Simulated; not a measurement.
# Effective band structure of Rb8Br5Cl3 (Br on 62 % of the Cl sites, one arrangement), part 3 of 3

How much of the parent's band structure survives the second element in Rb8Br5Cl3 (Br on 62 % of the Cl sites, one arrangement)?

DFT, PBE, plane-wave PAW, default files, scalar-relativistic (the session's first sound run).

So far, gap on the k-mesh (eV): step 3 (effective bands) 4.50.

The structure was built from a prototype and need not be the compound's stable phase.

### Step 4. With LDA

This step: DFT, LDA, plane-wave PAW, default files, scalar-relativistic.

The run is repeated with LDA on the same cell, to see how much the levels hang on the functional.

Input file input.yaml:

```yaml
crystal:
  lattice:
    - [0.0, -6.73925, -6.73925]
    - [6.73925, 6.73925, 0.0]
    - [6.73925, 0.0, 6.73925]
  atoms:
    - { symbol: Rb, position: [0.5000000232, -2.32e-08, -0.0075601391] }
    - { symbol: Rb, position: [0.5000000232, 0.5075601855, -0.0075601391] }
    - { symbol: Rb, position: [0.5037803197, -0.0037803197, 0.5113409592] }
    - { symbol: Rb, position: [0.5075601855, 0.5000000232, 0.5075601391] }
    - { symbol: Rb, position: [-0.0075601855, -2.32e-08, -0.0075601391] }
    - { symbol: Rb, position: [-0.0037803197, 0.5037803197, -0.0113409592] }
    - { symbol: Rb, position: [-2.32e-08, -0.0075601855, 0.5075601391] }
    - { symbol: Rb, position: [-2.32e-08, 0.5000000232, 0.5075601391] }
    - { symbol: Br, position: [0.25, 0.25, 0.25] }
    - { symbol: Br, position: [0.25, 0.75, 0.25] }
    - { symbol: Br, position: [0.25, 0.25, 0.75] }
    - { symbol: Cl, position: [0.25, 0.75, 0.75] }
    - { symbol: Br, position: [0.75, 0.25, 0.25] }
    - { symbol: Br, position: [0.75, 0.75, 0.25] }
    - { symbol: Cl, position: [0.75, 0.25, 0.75] }
    - { symbol: Cl, position: [0.75, 0.75, 0.75] }
kpoints:
  mp_grid: { grid: [4, 4, 4] }
scf:
  occupations: { method: fermi_dirac, width: 0.02 }
  n_extra_bands: 30
hamiltonian:
  xc: lda
  pseudopotentials: { kind: paw }
output:
  forces: true
  stress: true
  eigenstates:
    kpoints:
      - [0.0, 0.0, 0.0]
      - [-0.1, 0.1, 0.0]
      - [-0.2, 0.2, 0.0]
      - [-0.3, 0.3, 0.0]
      - [-0.4, 0.4, 0.0]
      - [-0.5, 0.5, 0.0]
      # [... 32 more points ...]
      - [0.0, 0.25, 0.25]
      - [0.0, 0.125, 0.125]
    e_range: [-12.0, 8.0]
    unfold: { supercell_matrix: [[-2, 0, 0], [0, 0, 2], [0, 2, 0]] }
```

On the command line:

```
> dft run input.yaml --threads 4 --pin off --max-ram 12288MiB --backend cpu --events-out ev --progress --plain --runs-dir out
```

Numbers of over 12 decimals in the logs are rounded to 6 here.

The log of the run:

```text
[...]
Crystal: 16 atoms, lattice volume = 612.160 Å³
Basis set: ecut = 420 eV, 12039 PW (Γ)
Bands: 94, of which v1, the nominal top of the filled ones, is band 64 counted from 1 (63 counted from 0)
Symmetry: 12 space group operations
[...]
k-points: 13 of 64
[...]
SCF iter   1: F=—  HF=-41996.665308 eV  |F-HF|=—  |Δ(HF+E_count)|=         —  Δρ=4.64e-3  dr2=1.24e-1  ethr=1.77e-3  ⟨swp⟩=8.8  Hψ=6023  notcnv=0  defer=178
[...]
SCF iter   7: F=-41996.633189 eV  HF=-41996.633189 eV  |F-HF|=8.67e-9  |Δ(HF+E_count)|=   1.61e-8  Δρ=1.11e-6  dr2=6.88e-9  ethr=7.81e-11  ⟨swp⟩=19.7  Hψ=9365  notcnv=0
SCF 1 converged in 7 iterations: F = -41996.633189 eV  dr2 = 6.88e-9
[...]
SCF converged after 7 iterations
Free energy (F): -41996.633189 eV
[...]
Internal energy: -41996.633189 eV  (E = F + TS)
E sigma→0 (E₀):  -41996.633189 eV
Fermi energy:    3.057116 eV
[...]
--- Forces (eV/Å), atoms counted from 1 ---
  atom   1  Rb    -0.00486633     0.00010117    -0.00486633
  atom   2  Rb    -0.00010117     0.00486633    -0.00486633
  atom   3  Rb     0.00231036    -0.00231036     0.00231036
  atom   4  Rb     0.00486633    -0.00486633     0.00010117
  atom   5  Rb    -0.00486633     0.00486633    -0.00010117
  atom   6  Rb    -0.00231036     0.00231036    -0.00231036
  atom   7  Rb     0.00010117    -0.00486633     0.00486633
  atom   8  Rb     0.00486633    -0.00010117     0.00486633
  atom   9  Br     0.00000000     0.00000000     0.00000000
  atom  10  Br     0.00000000    -0.00000000    -0.00000000
  atom  11  Br     0.00000000     0.00000000     0.00000000
  atom  12  Cl     0.00000000     0.00000000    -0.00000000
  atom  13  Br     0.00000000    -0.00000000     0.00000000
  atom  14  Br     0.00000000     0.00000000    -0.00000000
  atom  15  Cl     0.00000000    -0.00000000     0.00000000
  atom  16  Cl     0.00000000    -0.00000000     0.00000000
  max |Σ_I F_I| component: 3.25e-19 eV/Å
--- Stress (GPa, compression-positive) ---
       -1.285148      -0.004398       0.004398
       -0.004398      -1.285148      -0.004398
        0.004398      -0.004398      -1.285148
  P = ⅓ Tr σ = -1.2851 GPa (-12.851 kbar)
--- Band table (eV; the first three rows and the last of 13) ---
  k-point 0: bands = [... 60 lower, 0.8692, 0.9481, 1.0036, 1.0036, 5.0740, 6.3947, 6.3962, 6.3962, ... 26 higher]
  k-point 1: bands = [... 60 lower, 0.8229, 0.8566, 0.9676, 0.9676, 5.4658, 6.6401, 6.6401, 6.6458, ... 26 higher]
  k-point 2: bands = [... 60 lower, 0.7882, 0.8433, 0.9299, 0.9299, 6.3592, 6.4206, 7.2253, 7.2253, ... 26 higher]
  k-point 12: bands = [... 60 lower, 0.8383, 0.8408, 0.8531, 0.8944, 6.8371, 6.8426, 6.8592, 6.8833, ... 26 higher]
```

Wall time 38 s (4 threads of Intel Xeon Platinum 8488C (Sapphire Rapids), shared host); peak memory 2 GiB.

Numbers from this step:

| Property | Result |
| --- | --- |
| free energy | -41996.6332 eV |
| Fermi energy | 3.057 eV |
| pressure | -1.285 GPa |
| gap on the k-mesh | 4.070 eV |

A(k,E), total over k along the path and E. Zero: valence-band maximum.

Ten even steps from '0' (0.01 eV⁻¹) to '9' (3.17 eV⁻¹), each cell a mean:
```
666810012454335666655300146431
874000012323212687762233221331
333102220013433333222333445301
000363212320021000002100000131
002100110000002200020000000001
330000000000000123200000000000
000000000000000000000000000000
000000000000000000000000000000
000000000000000000000000000000
000000000000000000000000000000
887656666554455788875433345566
113344333455554211134566655433
000000000000000000000000000000
000000000000000000000000000000
000000000000000000000000000000
000000000000000000000000000000
000000000000000000000000000000
000000000000000000000000000000
000000000000000000000000000000
000000000000000000000000000000
889999999999999888888889998999
000000000000000000000000000000
```
Columns: k along the path (Å⁻¹) from 0 to 4.18 (not evenly spaced); rows upwards: E (eV) from -9.65 to 8.69.

Peaks of A(k,E) at the labelled points: for each region the eleven nearest the zero at most, each over 6 % of that point's highest, and the highest may be left out; weight and spread sum the levels within three half widths or 0.3 eV, so near peaks share levels. Peaks of the spectral function:

```tsv
point	weight on	E (eV)	A (1/eV)	weight near the peak	rms spread of levels (eV)
Γ	total	-8.33	9.436	3	0.013
Γ	total	-0.63	1.262	0.406	0.081
Γ	total	-0.03	7.351	2.549	0.044
Γ	total	4.07	3.17	0.991	0
Γ	total	7.19	9.087	2.919	0.023
Γ	total	8.17	6.304	1.966	0
X	total	-8.43	7.334	3.003	0.071
X	total	-0.63	2.861	1.338	0.105
X	total	-0.41	2.752	2.92	0.204
X	total	-0.17	5.012	2.036	0.105
X	total	5.39	3.181	0.993	0.001
X	total	7.03	2.969	1.004	0.044
U	total	-8.41	7.412	3.001	0.067
U	total	-0.51	4.381	2.425	0.124
U	total	6.13	2.89	0.998	0.034
U	total	7.99	4.877	1.919	0.052
K	total	-8.41	7.41	3.001	0.067
K	total	-0.41	4.396	2.439	0.136
K	total	6.13	3.094	0.983	0.016
K	total	7.99	4.733	1.908	0.055
K	total	8.79	2.591	1.047	0.086
L	total	-8.33	8.953	2.998	0.033
L	total	-1.15	3.205	0.955	0.002
L	total	-0.63	3.424	1.645	0.096
L	total	-0.17	1.561	0.88	0.144
L	total	6.67	3.101	0.983	0.018
L	total	7.39	2.652	0.974	0.054
W	total	-8.49	6.963	3.001	0.084
W	total	-0.65	3.579	2.473	0.161
W	total	-0.37	4.732	2.462	0.138
W	total	6.91	5.017	1.883	0.053
W	total	8.29	2.836	1.855	0.14
W	total	8.49	3.129	1.413	0.108
```

Edge weights, by row:

```tsv
state (among the solved points)	E (eV)	k1	k2	k3	weight
valence top	0	0	0	0	0.787
valence top	0	0	0.5	0	0.158
valence top	0	0.5	0.5	0.5	0.014
valence top	0	0.5	0	0	0.014
conduction bottom	4.07	0	0	0	0.991
```

Levels are drawn here with a half width of 0.1 eV, so heights of A(k,E) don't compare between steps with other widths.

The two runs compared:

```tsv
quantity	this run	base run	difference
gap on the k-mesh (eV)	4.0705	4.4956	-0.425
```

The two runs differ clearly in the gap on the k-mesh: 4.07 eV against 4.50 eV.

At this level the gap is 4.07 eV on the k-mesh of the self-consistent run, which can miss the band edges.

### Step 5. Summary of results

```yaml
least_gap_of_the_main_run_on_its_meshes_and_path: 4.50 eV
valence_top_among_the_solved_points: 0.00 eV, weight 0.77 at (0.00, 0.00, 0.00) of the small cell's zone
conduction_bottom_among_the_solved_points: 4.50 eV, weight 0.99 at (0.00, 0.00, 0.00) of the small cell's zone
weight_of_the_stored_levels_near_the_edges_6_ev_each_way_at_most_held_by_levels_of_under_half_a_state: 48 %, in 21.1 levels a point
strongest_listed_peak_within_13_ev_of_the_zero_at_1486p7_ev: 8.4 eV binding, mostly Rb 4p
strongest_listed_peak_within_13_ev_of_the_zero_at_21p2_ev: 0.4 eV binding, mostly Br 4p
```

In words: In Rb8Br5Cl3 (Br on 62 % of the Cl sites, one arrangement), 36 % of the unfolded weight of the stored levels near the edges (6 eV each way at most) lies in levels of weight 0.8 or more, which follow one band of the small cell, and 48 % in levels under 0.5 (counting the strongest levels, 40 or so a point); close or degenerate levels can share a band's weight without a visible splitting, and the cell has a gap of 4.50 eV. At 1486.7 eV the valence spectrum has its highest listed peaks within 13 eV at 0.3 eV (Br 4p), 8.4 eV (Rb 4p) and 12.2 eV (Br 4s). The shell named is the one with most of the intensity, cross sections included, not always the one with most states there. In the main run, from 1486.7 eV towards hard X-rays the Rb 4s share grows by 16 points, as its cross section falls more slowly with photon energy than those of the shells it gains on. With LDA, the gap moves from 4.50 to 4.07 eV. The spectra rest on a 4×4×4 mesh, so closely spaced maxima can be ripples of the mesh. Semilocal Kohn–Sham gaps are too small. Point labels of the unfolded spectra are those of the small cell's ideal zone; band tables of other cells use their own zones, and a strained cell shifts the points a little. One cell of 16 atoms and one direction of each star were sampled; over many such cells the split levels would merge into broadened bands.

[Logs are printed without paths, hosts, clocks, repeated set-up lines and the standing remarks that a program may print on its own settings, such as how far it seeks lower states.]

[Hosts, paths, dates, database ids (printed as entryN), source tags and the programs' standing remarks are cut or masked in the printed files.]

[Maps of the electrostatic potential energy from the program leave out the sawtooth potential of an applied field or a dipole correction, so their vacuum need not be flat; work functions include it.]
